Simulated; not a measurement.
# How fast states decay through Bi2ClO2F

A new crystal, Bi2ClO2F: structure, gap and complex bands. It is built by putting F for part of the Cl in the BiClO structure of space group P4/nmm, with the volume rescaled by atomic radii. The parent structure comes from the Materials Project.

Calculated with an electronic-structure code; LDA DFT, plane waves, PAW files, in the first sound run; inputs show where later runs differ.

Report form: the programs' logs are mostly left out.

The structure was built from a prototype and need not be the compound's stable phase.

## (1) Starting point

Symmetry: P4mm, No. 99, tetragonal system. The conventional cell has a = 3.751 Å, b = 3.751 Å, c = 7.219 Å, α = 90.00°, β = 90.00°, γ = 90.00°. Nearest to Bi lie 4 O at 2.23 Å and 4 Cl at 2.95 Å. Nearest to Bi lie 4 O at 2.23 Å. Nearest to Cl lie 4 Bi at 2.95 Å. Nearest to F lie 4 Bi at 2.95 Å. O has 4 Bi at 2.23 Å nearest. It derives from BiClO. F for part of the Cl in the BiClO structure of space group P4/nmm. Farther neighbours and most contacts between anions are not listed.

As a file:

```cif
data_structure
_symmetry_space_group_name_H-M 'P 1'
_symmetry_Int_Tables_number 1
_cell_length_a 3.7508
_cell_length_b 3.7508
_cell_length_c 7.2187
_cell_angle_alpha 90.000
_cell_angle_beta 90.000
_cell_angle_gamma 90.000
_cell_volume 101.56
loop_
_atom_site_label
_atom_site_type_symbol
_atom_site_fract_x
_atom_site_fract_y
_atom_site_fract_z
_atom_site_occupancy
Bi1 Bi 0.00000 0.50000 0.83230 1
Bi2 Bi 0.50000 0.00000 0.16770 1
Cl3 Cl 0.50000 0.00000 0.65358 1
F4 F 0.00000 0.50000 0.34642 1
O5 O 0.00000 0.00000 0.00000 1
O6 O 0.50000 0.50000 0.00000 1
```

## (2) Cell and atoms at rest

The substituted atoms don't fit the parent's cell, so cell and atoms relax together. A small smearing keeps the run stable in case the gap closes on the way.

input.yaml

```yaml
crystal:
  lattice:
    - [3.7507791425, 0.0, 0.0]
    - [0.0, 3.7507791425, 0.0]
    - [0.0, 0.0, 7.218708557]
  atoms:
    - { symbol: Bi, position: [0.0, 0.5, 0.83230267] }
    - { symbol: Bi, position: [0.5, 0.0, 0.16769733] }
    - { symbol: Cl, position: [0.5, 0.0, 0.65357837] }
    - { symbol: F, position: [0.0, 0.5, 0.34642163] }
    - { symbol: O, position: [0.0, 0.0, 0.0] }
    - { symbol: O, position: [0.5, 0.5, 0.0] }
kpoints:
  mp_grid: { grid: [6, 6, 4] }
scf:
  occupations: { method: gaussian, width: 0.03 }
hamiltonian:
  xc: lda
output:
  forces: true
  stress: true
relax:
  f_tol: 0.02
  max_steps: 60
  cell: {}
```

On the command line:

```
$ dft run input.yaml --threads 2 --pin off --max-ram 4096MiB --backend cpu --events-out ev --progress --plain --runs-dir out
```

It took 42 s on 2 threads of Arm Neoverse V2, shared host; peak memory 0.38 GiB; 82 s of CPU time.

The steps of the relaxation:

```
step  energy less that of the first step (eV)  largest force component (eV/Å)  pressure (GPa)  volume (Å³)
   1                                   0.0000                          2.3686            2.49       101.56
   2                                  -0.4065                          1.4103           -2.47        99.56
   3                                  -0.5026                          0.6606           -1.19        99.63
   4                                  -0.5282                          0.2279            0.14        99.02
   5                                  -0.5305                          0.1056           -0.01        99.47
   6                                  -0.5313                          0.0194            0.00        99.50
   7                                  -0.5315                          0.0009            0.00        99.46
  8*                                  -0.5256                          0.0016           -0.11        99.46
   9                                  -0.5262                          0.0053           -0.01        99.30
 10*                                  -0.5256                          0.0054           -0.01        99.30
```

Relaxation steps marked * repeat the geometry before them on a plane-wave basis chosen anew for their cell, so energy and pressure can jump there.

Forces are held to the 8 operations that the run works with; a distortion that breaks them can't arise in this run.

```
conventional cell, symmetrised  before  after  change
                         a (Å)   3.751  3.744  -0.2 %
                         b (Å)   3.751  3.744  -0.2 %
                         c (Å)   7.219  7.085  -1.8 %
              volume (Å³/atom)   16.93  16.55  -2.2 %
```

The atoms that moved most (Å, as changes of fractional coordinates times the final cell):

```
atom     dx     dy      dz  length
  F4  0.000  0.000  -0.333   0.333
 Bi2  0.000  0.000   0.219   0.219
 Cl3  0.000  0.000  -0.123   0.123
  O5  0.000  0.000   0.098   0.098
  O6  0.000  0.000   0.098   0.098
 Bi1  0.000  0.000   0.041   0.041
```

The relaxed structure:

```xyz
6
Lattice="3.7437 0.0000 0.0000 0.0000 3.7437 0.0000 0.0000 0.0000 7.0854" Properties=species:S:1:pos:R:3 pbc="T T T"
Bi    0.0000    1.8718    5.9379
Bi    1.8718    0.0000    1.4069
Cl    1.8718    0.0000    4.5081
F     0.0000    1.8718    2.1211
O     0.0000    0.0000    0.0984
O     1.8718    1.8718    0.0984
```

This step gave:

```yaml
free_energy: -27121.4868 eV
fermi_energy: 9.523 eV
pressure: -0.01370 GPa
```

The largest force component on a free atom ends at 0.0054 eV/Å.

## (3) The bulk crystal and its band edges

The energy window and the wavevectors of the next steps follow from the band edges, so these are searched first, off the mesh as well.

input.yaml

```yaml
crystal:
  lattice:
    - [3.7436761872, 0.0, 0.0]
    - [0.0, 3.7436761872, 0.0]
    - [0.0, 0.0, 7.0854303684]
  atoms:
    - { symbol: Bi, position: [0.0, 0.5, 0.8380395815] }
    - { symbol: Bi, position: [0.5, 0.0, 0.1985607932] }
    - { symbol: Cl, position: [0.5, 0.0, 0.6362548881] }
    - { symbol: F, position: [0.0, 0.5, 0.2993633462] }
    - { symbol: O, position: [0.0, 0.0, 0.0138906955] }
    - { symbol: O, position: [0.5, 0.5, 0.0138906955] }
kpoints:
  mp_grid: { grid: [6, 6, 4] }
  band_path: { path: [VBM, CBM], npoints: 30 }
scf:
  occupations: { method: fixed }
hamiltonian:
  xc: lda
output:
  eigenvalues: true
  write_potential: true
  write_density: true
  volumetric_format: npy
  elf: true
```

Elapsed: 24 s, on 2 threads; peak memory 0.39 GiB.

This step gave:

| Property | Result |
| --- | --- |
| Fermi energy | 7.987 eV |
| gap on the k-mesh | 3.072 eV |
| gap on path | 3.059 eV, by band count; negative where bands overlap |
| direct gap on path | 3.419 eV |
| edge places on path | 0, 0.7987 1/A along the path |

The electronic bands at the labelled points (eV, zero at the Fermi level (highest filled level under fixed occupations); v1 is the highest filled band, c1 the lowest empty one):

```
  point     v4     v3     v2     v1    c1    c2    c3    c4
    VBM  -1.29  -1.21  -0.54   0.01  4.17  4.83  5.53  5.94
halfway  -1.31  -1.30  -0.86  -0.21  4.12  4.48  5.14  5.57
    CBM  -1.16  -1.16  -1.09  -0.35  3.07  3.30  5.79  5.79
```

Valence density in the ac plane at fractional y = 0.000, with atoms of Bi and Cl and O within 0.2 Å of it. It is the smooth field of the valence electrons, not physical close to the nuclei.

Ten even steps from '0' (0.0 e/Å³) to '9' (7.6 e/Å³), each cell a mean:
```
64100000000024
21000000000011
00000000000000
00000000000000
00000000000000
00000011000000
00000122210000
00001211221000
00001210121000
00001211211000
00000112110000
00000001000000
00000000000000
00000000000000
00000000000000
00000000000000
00000133210000
00001467531000
00002699852000
00002589841000
00001356521000
32100122210012
85200000000136
97300000000147
```
Columns run along a (3.7 Å), rows up along c (7.1 Å). Atoms in or near the plane, at fractional coordinates: Bi at (0.50, 0.20), Cl at (0.50, 0.64), O at (0.00, 0.01).

Electrostatic potential energy in the ac plane at fractional y = 0.000, with atoms of Bi and Cl and O within 0.2 Å of it. With pseudopotentials it is smooth inside the atoms' cores, unlike the true potential.

Values in eV, 24 rows by 14 columns, each cell a mean:
```
-33 -25  -5  11  12  12  11  11  11  12  12   8 -10 -27
 -9  -2   8  12  13  13  12  12  13  13  13  12   6  -4
 11  11  12  13  13  13  13  13  13  13  13  12  12  11
 11  12  12  13  13  13  13  13  13  13  13  12  12  12
 11  12  12  12  12  11  10  10  11  12  12  12  12  11
 12  12  12  12  10   6   1  -1   2   8  11  12  12  12
 13  13  12  10   3 -13 -28 -32 -25  -8   5  11  12  13
 13  13  12   8  -6 -29 -42 -45 -40 -23  -1  10  13  13
 14  14  13   7 -10 -34 -46 -49 -44 -29  -5  10  13  14
 14  14  13   9  -4 -28 -41 -44 -39 -22   0  11  13  14
 14  14  14  12   6  -6 -20 -23 -17  -2   8  13  14  14
 14  14  14  13  11   7   3   1   4   9  12  14  14  14
 14  14  14  14  13  12  11  11  11  12  13  14  14  14
 14  14  14  13  12  12  11  11  11  12  13  13  14  14
 14  13  13  11  10   8   6   6   7   8  10  12  13  14
 13  13  11   9   5   1  -4  -6  -3   2   6  10  12  13
 12  11   9   4  -5 -22 -39 -45 -35 -17  -3   6  10  11
 12  11   7  -1 -19 -50 -69 -71 -66 -41 -14   2   8  11
 11  10   6  -6 -33 -69 -74 -74 -74 -61 -25  -1   7  11
 11  10   6  -6 -31 -67 -74 -74 -74 -60 -24   0   8  11
  7   8   7   0 -16 -44 -67 -69 -63 -36 -12   3   8   8
-16  -9   4   5  -3 -17 -32 -37 -28 -13  -1   6   1 -12
-42 -32 -12   8   6   2  -2  -4  -1   3   7   4 -18 -34
-51 -37 -16   8  10   8   6   6   7   9  10   3 -22 -41
```
Columns run along a (3.7 Å; values clipped at the 3rd and 97th percentile), rows up along c (7.1 Å). Atoms in or near the plane, at fractional coordinates: Bi at (0.50, 0.20), Cl at (0.50, 0.64), O at (0.00, 0.01).

ELF in the ac plane at fractional y = 0.000, with atoms of Bi and Cl and O within 0.2 Å of it. It is the smooth field of the valence electrons, not physical close to the nuclei.

Ten even steps from '0' (0.01) to '9' (0.87), each cell a mean:
```
78863000013798
98741000002588
65310000000245
21100133210012
00013678753100
00147999987310
00379999999620
01589975799841
01699853699851
01599976899841
01489999999730
00268999997520
00013455543100
00001112110000
00012333332100
00134555554200
00245554555410
00245421245410
01244213135311
32234212134222
77423322343257
99742344432589
68963223223897
37973111114886
```
Columns run along a (3.7 Å), rows up along c (7.1 Å). Atoms in or near the plane, at fractional coordinates: Bi at (0.50, 0.20), Cl at (0.50, 0.64), O at (0.00, 0.01).

The searched edges give 3.06 eV, against 3.07 eV on the mesh.

## (4) Complex bands, plane (100), k-mesh 6×4×6

This step: LDA DFT, plane waves, PAW files; complex bands by layer matching along the plane's normal.

The same crystal is laid in a cell whose first two vectors span the (100) plane (indices of the standard conventional cell, whose axes can be ordered otherwise than in the bulk input). At fixed energy and wavevector in the plane the solver finds all kz, real and complex. A few wavevectors are listed, (0, 0), (0, -0.5) and (0.3958, 0) in units of the plane's reciprocal vectors; the slowest state needn't be among them.

input.yaml

```yaml
crystal:
  lattice:
    - [3.743676187, 0.0, 0.0]
    - [0.0, 7.085430368, 0.0]
    - [0.0, 0.0, 3.743676187]
  atoms:
    - { symbol: Bi, position: [0.5, 0.8380395815, 0.0] }
    - { symbol: Bi, position: [0.0, 0.1985607932, 0.5] }
    - { symbol: Cl, position: [0.0, 0.6362548881, 0.5] }
    - { symbol: F, position: [0.5, 0.2993633462, 0.0] }
    - { symbol: O, position: [0.0, 0.0138906955, 0.0] }
    - { symbol: O, position: [0.5, 0.0138906955, 0.5] }
kpoints:
  mp_grid: { grid: [6, 4, 6] }
scf:
  occupations: { method: fixed }
hamiltonian:
  xc: lda
output:
  eigenvalues: true
  transmission:
    leads: [[0, 0]]
    kpoints: [[0.0, 0.0], [0.0, -0.5], [0.3958, 0.0]]
    e_range: [-1.0, 4.06]
    de: 0.1
```

It took 78 s on 2 threads; peak memory 0.74 GiB.

Numbers from this step:

* level to which the leads are filled: 1.536 eV from the Fermi level
* decay constant at the filling level, zone centre: 0.3347 Å⁻¹
* decay constant at the filling level, slowest listed point: 0.3075 Å⁻¹

K parallel (0, 0); values up to 1.5 1/Å, a degenerate pair printed once or twice; energies at which all values exceed this have no row. Im kz of the slowest decaying states against energy, zero at the highest filled level on the SCF mesh:

```
energy (eV)  decay 1 (Å⁻¹)  decay 2 (Å⁻¹)  decay 3 (Å⁻¹)  decay 4 (Å⁻¹)
      -1.00          0.122          0.258          0.266          0.343
      -0.80          0.128          0.345          0.354          0.355
      -0.60         0.0651          0.361          0.410          0.429
      -0.40         0.0710          0.362          0.462          0.497
      -0.20          0.180          0.361          0.507          0.547
       0.00          0.360          0.539          0.547          0.635
       0.20          0.287          0.359          0.527          0.582
       0.40          0.358          0.396          0.501          0.545
       0.60          0.356          0.470          0.482          0.521
       0.80          0.354          0.480          0.506          0.509
       1.00          0.350          0.490          0.495          0.528
       1.20          0.345          0.485          0.498          0.541
       1.40          0.339          0.475          0.503          0.550
       1.60          0.330          0.465          0.506          0.556
       1.80          0.320          0.454          0.508          0.560
       2.00          0.308          0.442          0.507          0.561
       2.20          0.293          0.428          0.505          0.560
       2.40          0.275          0.412          0.500          0.558
       2.60          0.254          0.395          0.493          0.510
       2.80          0.228          0.374          0.474          0.484
       3.00          0.194          0.350          0.443          0.471
       3.20          0.149          0.322          0.411          0.456
       3.40         0.0703          0.287          0.378          0.436
       3.60          0.244          0.340          0.410          0.656
       3.80          0.184          0.293          0.376          0.654
       4.00         0.0670          0.219          0.327          0.631
```

K parallel (0, -0.5); values up to 1.5 1/Å, a degenerate pair printed once or twice; energies at which all values exceed this have no row. Table of Im kz of the slowest decaying states by energy, zero at the highest filled level on the SCF mesh:

```
energy (eV)  decay 1 (Å⁻¹)  decay 2 (Å⁻¹)  decay 3 (Å⁻¹)  decay 4 (Å⁻¹)
      -1.00          0.107          0.239          0.335          0.463
      -0.80          0.143          0.337          0.387          0.415
      -0.50          0.142          0.237          0.397          0.434
      -0.20          0.242          0.389          0.499          0.506
       0.00          0.165          0.378          0.461          0.510
       0.20          0.357          0.383          0.422          0.581
       0.50          0.338          0.399          0.425          0.626
       0.80          0.330          0.386          0.447          0.631
       1.00          0.325          0.376          0.456          0.636
       1.20          0.319          0.366          0.461          0.642
       1.50          0.308          0.346          0.462          0.650
       1.80          0.292          0.322          0.458          0.658
       2.00          0.278          0.302          0.452          0.664
       2.20          0.260          0.280          0.444          0.670
       2.50          0.223          0.241          0.426          0.680
       2.80          0.160          0.195          0.403          0.693
       3.00         0.0843          0.155          0.383          0.702
       3.20         0.0920          0.359          0.697          0.711
       3.50          0.275          0.351          0.688          0.722
       3.80          0.149          0.332          0.684          0.696
       4.00          0.300          0.658          0.675          0.727
```

K parallel (0.3958, 0); values up to 1.5 1/Å, a degenerate pair printed once or twice; energies at which all values exceed this have no row. The Im kz of the slowest decaying states by energy, zero at the highest filled level on the SCF mesh:

```
energy (eV)  decay 1 (Å⁻¹)  decay 2 (Å⁻¹)  decay 3 (Å⁻¹)  decay 4 (Å⁻¹)
    -1.0000          0.210          0.426          0.463          0.514
    -0.8000          0.255          0.306          0.411          0.619
    -0.5000          0.152          0.157          0.259          0.671
    -0.3000          0.256          0.299          0.733          0.756
     0.0000          0.352          0.363          0.682          0.791
     0.2000          0.183          0.392          0.399          0.643
     0.5000          0.305          0.431          0.457          0.575
     0.7000          0.377          0.489          0.525          0.736
     1.0000          0.403          0.530          0.537          0.719
     1.2000          0.420          0.541          0.554          0.705
     1.5000          0.448          0.540          0.584          0.681
     1.7000          0.473          0.531          0.600          0.665
     2.0000          0.493          0.544          0.618          0.643
     2.2000          0.485          0.488          0.626          0.628
     2.5000          0.453          0.480          0.607          0.631
     2.7000          0.437          0.472          0.593          0.631
     3.0000          0.415          0.456          0.570          0.624
     3.2000          0.399          0.441          0.553          0.614
     3.5000          0.373          0.410          0.526          0.587
     3.7000          0.353          0.378          0.507          0.558
     4.0000          0.274          0.316          0.478          0.500
```

At the listed wavevectors the last open channel is at +0.00 eV and the next at +3.10 eV on the grid. At +1.50 eV, the grid energy nearest the filling level (the middle of the gap on the SCF mesh), the slowest state at the listed wavevectors decays with κ = 0.307 Å⁻¹, its amplitude falling by e over 3.3 Å. Through 1 nm of this crystal that state's transmission falls by exp(−2 × 0.307 Å⁻¹ × 10 Å) = 0.0021.

## (5) Decay over the two-dimensional zone

The listed points could miss the slowest state, so one energy near mid-gap is solved on a mesh of 8×4.

input.yaml: that of step 4 with these lines changed.

```diff
@@ -20,6 +20,2 @@
   eigenvalues: true
-  transmission:
-    leads: [[0, 0]]
-    kpoints: [[0.0, 0.0], [0.0, -0.5], [0.3958, 0.0]]
-    e_range: [-1.0, 4.06]
-    de: 0.1
+  transmission: { leads: [[0, 0]], kmesh: [8, 4], e_range: [1.53, 1.54], de: 0.05 }
```

Elapsed: 25 s, on 2 threads; peak memory 0.68 GiB.

Numbers from this step:

```yaml
least_decay_constant_on_the_mesh: 0.3062 Å⁻¹
```

Slowest decay constant (1/Å; 0 where a channel is open) over k1 and k2. At 1.5300 eV from the Fermi level.

Ten even steps from '0' (0.306) to '9' (0.483):
```
89650569
78961698
89650569
67430347
```
Columns: k1 (b1) from -0.5 to 0.375; rows upwards: k2 (b2) from -0.5 to 0.25.

The least value on the mesh is 0.306 Å⁻¹ at +1.53 eV. At that energy the listed points give about 0.306 Å⁻¹ by interpolation, so the mesh holds no clearly slower state.

(Continued in part 2 of 3.)

[Logs are printed without paths, hosts, clocks, repeated set-up lines and the standing remarks that a program may print on its own settings, such as how far it seeks lower states.]

[Hosts, paths, dates, database ids (printed as entryN), source tags and the programs' standing remarks are cut or masked in the printed files.]

[New means built here by substitution; the compound itself may be known and measured.]
